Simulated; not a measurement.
# Simulated STM of W(110)-(rectangular two-atom cell)-Tl surface alloy, part 2 of 2

Aim: Tersoff-Hamann images and vacuum spectra of W(110)-(rectangular two-atom cell)-Tl surface alloy.

Plane-wave DFT, r2SCAN, built-in PAW (the session's first sound run).

So far, work function, upper face (eV): step 2 (relaxing the slab) 4.27.

## Step 3: Images and spectra (continued)

Band density in the ca plane at fractional y = 0.000, with atoms of W and Tl within 0.2 Å of it.

Ten steps, logarithmic in the rise over the least value, from '0' (0.00 Å⁻³) to '9' (0.17 Å⁻³), each cell a mean:
```
78999865455556887666666554321100000000000000
78899754455554677666666665432100000000000000
78876554566544566655566666532100000000000000
78876555677554566654455556542100000000000000
77776667787765566654335765543100000000000000
67776678878875566654226764543100000000000000
77776678888865566654336765543100000000000000
77776666787655566654445655543100000000000000
78876555576544566655556666542100000000000000
78887654455544577655566665432100000000000000
78899864455555787666666654432100000000000000
79999975445557878777666554321100000000000000
```
Columns run along c (16.0 Å, from fractional 0.31 to 0.98 of the cell), rows up along a (4.5 Å). Atoms in or near the plane, at fractional coordinates: W at (0.35, 0.00), W at (0.45, 0.50), W at (0.54, 0.00), Tl at (0.66, 0.50).

By hand: a state at energy E under a flat barrier decays with κ = 0.512 √(barrier in eV) Å⁻¹. For the window at +0.05 V the mean barrier is 4.27 − (+0.03) = 4.24 eV, so κ = 1.06 Å⁻¹ for states at the zone centre; the fit gives 1.09 Å⁻¹. It is larger, as for states with momentum along the surface, which decay faster.

Over the biases and setpoints the corrugation runs from 0.050 to 0.42 Å.

## Step 4: Varying the input

A run with a changed input: it repeats the earlier run that gave the images with kpoints.mp_grid.grid from [14, 20, 1] to [4, 5, 1]; its output block differs too.

Input file input.yaml:

```yaml
crystal:
  lattice:
    - [4.4689148571, 0.0, 0.0]
    - [0.0, 3.16, 0.0]
    - [0.0, 0.0, 24.0033722856]
  atoms:
    - { symbol: W, position: [0.0, 0.0, 0.354116909] }
    - { symbol: W, position: [0.5, 0.5, 0.354116909] }
    - { symbol: W, position: [0.0, 0.5, 0.4472062217] }
    - { symbol: W, position: [0.5, 0.0, 0.4472062217] }
    - { symbol: W, position: [0.0, 0.0, 0.541174157] }
    - { symbol: W, position: [0.5, 0.5, 0.540352799] }
    - { symbol: W, position: [0.0, 0.5, 0.6264420301] }
    - { symbol: Tl, position: [0.5, 0.0, 0.6613289764] }
kpoints:
  mp_grid: { grid: [4, 5, 1] }
hamiltonian:
  xc: r2scan
scf:
  occupations: { method: fermi_dirac, width: 0.05 }
  convergence: { dr2_threshold: 1.0e-09 }
  n_extra_bands: 18
efield:
  axis: 3
  dipole_correction: true
  ramp_position: 0.97
  ramp_width: 0.06
output:
  band_densities: [{ e_range: [-0.4, 0] }, { e_range: [0, 0.4] }]
  write_potential: true
  write_density: true
  volumetric_format: npy
```

Command:

```sh
> dft run input.yaml --threads 4 --pin off --max-ram 6144MiB --backend cpu --events-out ev --progress --plain --runs-dir out
```

Wall time 18 s (4 threads of Arm Neoverse V2, shared host); peak memory 1.5 GiB; 70 s of CPU time.

```csv
quantity,this run,earlier run,difference
"work function, upper face (eV)",4.255,4.267,-0.013
"work function, lower face (eV)",4.910,5.009,-0.099
dipole along the normal (e·Å),0.05119,0.05789,-0.0067
decay constant at -0.4 V (Å⁻¹),1.243,1.154,0.089
"corrugation at -0.4 V, setpoint from 2.5 Å (Å)",0.5207,0.4168,0.10
decay constant at +0.4 V (Å⁻¹),1.097,1.112,-0.015
"corrugation at +0.4 V, setpoint from 2.5 Å (Å)",0.1767,0.2232,-0.046
```

What moves beyond 0.01 in its unit (for the dipole 0.5 % and 5e-5 e·Å, for corrugations under 0.1 Å a tenth of their size): dipole along the normal (-0.00671 e·Å), corrugation at -0.4 V, setpoint from 2.5 Å (+0.104 Å), work function, lower face (-0.0986 eV), decay constant at -0.4 V (+0.0888 Å⁻¹) and corrugation at +0.4 V, setpoint from 2.5 Å (-0.0464 Å), among others.

The change shows in the results, which are not taken further.

## Step 5: Varying the input

Another changed input: it repeats the earlier run that gave the images with scf.n_extra_bands from 18 to 4, kpoints.mp_grid.grid from [14, 20, 1] to [7, 10, 1] and scf.algorithm to density_mixing; its output block differs too.

input.yaml, as its differences from that of step 4:

```diff
@@ -15,3 +15,3 @@
 kpoints:
-  mp_grid: { grid: [4, 5, 1] }
+  mp_grid: { grid: [7, 10, 1] }
 hamiltonian:
@@ -21,3 +21,4 @@
   convergence: { dr2_threshold: 1.0e-09 }
-  n_extra_bands: 18
+  n_extra_bands: 4
+  algorithm: density_mixing
 efield:
```

Elapsed: 57 s, on 4 threads; peak memory 1.7 GiB; 3.7 min of CPU time.

```csv
quantity,this run,earlier run,difference
"work function, upper face (eV)",4.278,4.267,0.010
"work function, lower face (eV)",5.010,5.009,0.0012
dipole along the normal (e·Å),0.05718,0.05789,-7.1e-4
decay constant at -0.4 V (Å⁻¹),1.140,1.154,-0.014
"corrugation at -0.4 V, setpoint from 2.5 Å (Å)",0.3331,0.4168,-0.084
decay constant at +0.4 V (Å⁻¹),1.122,1.112,0.010
"corrugation at +0.4 V, setpoint from 2.5 Å (Å)",0.1694,0.2232,-0.054
```

What moves beyond 0.01 in its unit (for the dipole 0.5 % and 5e-5 e·Å, for corrugations under 0.1 Å a tenth of their size): corrugation at -0.4 V, setpoint from 2.5 Å (-0.0837 Å), corrugation at +0.4 V, setpoint from 2.5 Å (-0.0537 Å), dipole along the normal (-0.00071 e·Å), decay constant at -0.4 V (-0.0138 Å⁻¹) and decay constant at +0.4 V (+0.0103 Å⁻¹), among others.

The change shows in the results, which are not taken further.

## Step 6: Summary of results

```
work function                                                          : 4.27 eV
filled states, sample bias -0.05 V, setpoint the mean density at 2.5 Å : corrugation 0.31 Å, highest over Tl
filled states, sample bias -0.05 V, setpoint the mean density at 4 Å   : corrugation 0.11 Å, highest over W
filled states, sample bias -0.4 V, setpoint the mean density at 2.5 Å  : corrugation 0.42 Å, highest over Tl
filled states, sample bias -0.4 V, setpoint the mean density at 4 Å    : corrugation 0.16 Å, highest over W
filled states, sample bias -1.2 V, setpoint the mean density at 2.5 Å  : corrugation 0.31 Å, highest over Tl
filled states, sample bias -1.2 V, setpoint the mean density at 4 Å    : corrugation 0.11 Å, highest 1.6 Å off the nearest upper atom (W)
empty states, sample bias +0.05 V, setpoint the mean density at 2.5 Å  : corrugation 0.25 Å, highest over W
empty states, sample bias +0.05 V, setpoint the mean density at 4 Å    : corrugation 0.055 Å, highest 1.6 Å off the nearest upper atom (Tl)
empty states, sample bias +0.4 V, setpoint the mean density at 2.5 Å   : corrugation 0.22 Å, highest over Tl
empty states, sample bias +0.4 V, setpoint the mean density at 4 Å     : corrugation 0.050 Å, highest 1.6 Å off the nearest upper atom (Tl)
empty states, sample bias +1.2 V, setpoint the mean density at 2.5 Å   : corrugation 0.21 Å, highest over W
empty states, sample bias +1.2 V, setpoint the mean density at 4 Å     : corrugation 0.081 Å, highest over W
```

What this shows: The bright spots lie over Tl or, by bias and height, over W or, by bias and height, over a site between the upper atoms in the filled states and over W or, by bias and height, over a site between the upper atoms or, by bias and height, over Tl in the empty states, with corrugations from 0.050 to 0.42 Å. Between 3 and 5 Å the density falls as exp(−2κz) with κ from 1.09 to 1.19 Å⁻¹, so the current drops by a factor of 8.8 to 11 per ångström. Windows of 0.1 eV or less hold few states of the mesh, so their images are sensitive to sampling. The Tersoff-Hamann model takes an s-wave tip and leaves out forces between tip and sample. Images nearer than 3 Å are at the edge of what it can describe. The in-plane cell was held at the value typed in, not relaxed. Spin-orbit coupling is left out, which matters for the bands of elements this heavy.

[Logs are printed without paths, hosts, clocks, repeated set-up lines and the standing remarks that a program may print on its own settings, such as how far it seeks lower states.]

[Hosts, paths, dates, database ids (printed as entryN), source tags and the programs' standing remarks are cut or masked in the printed files.]
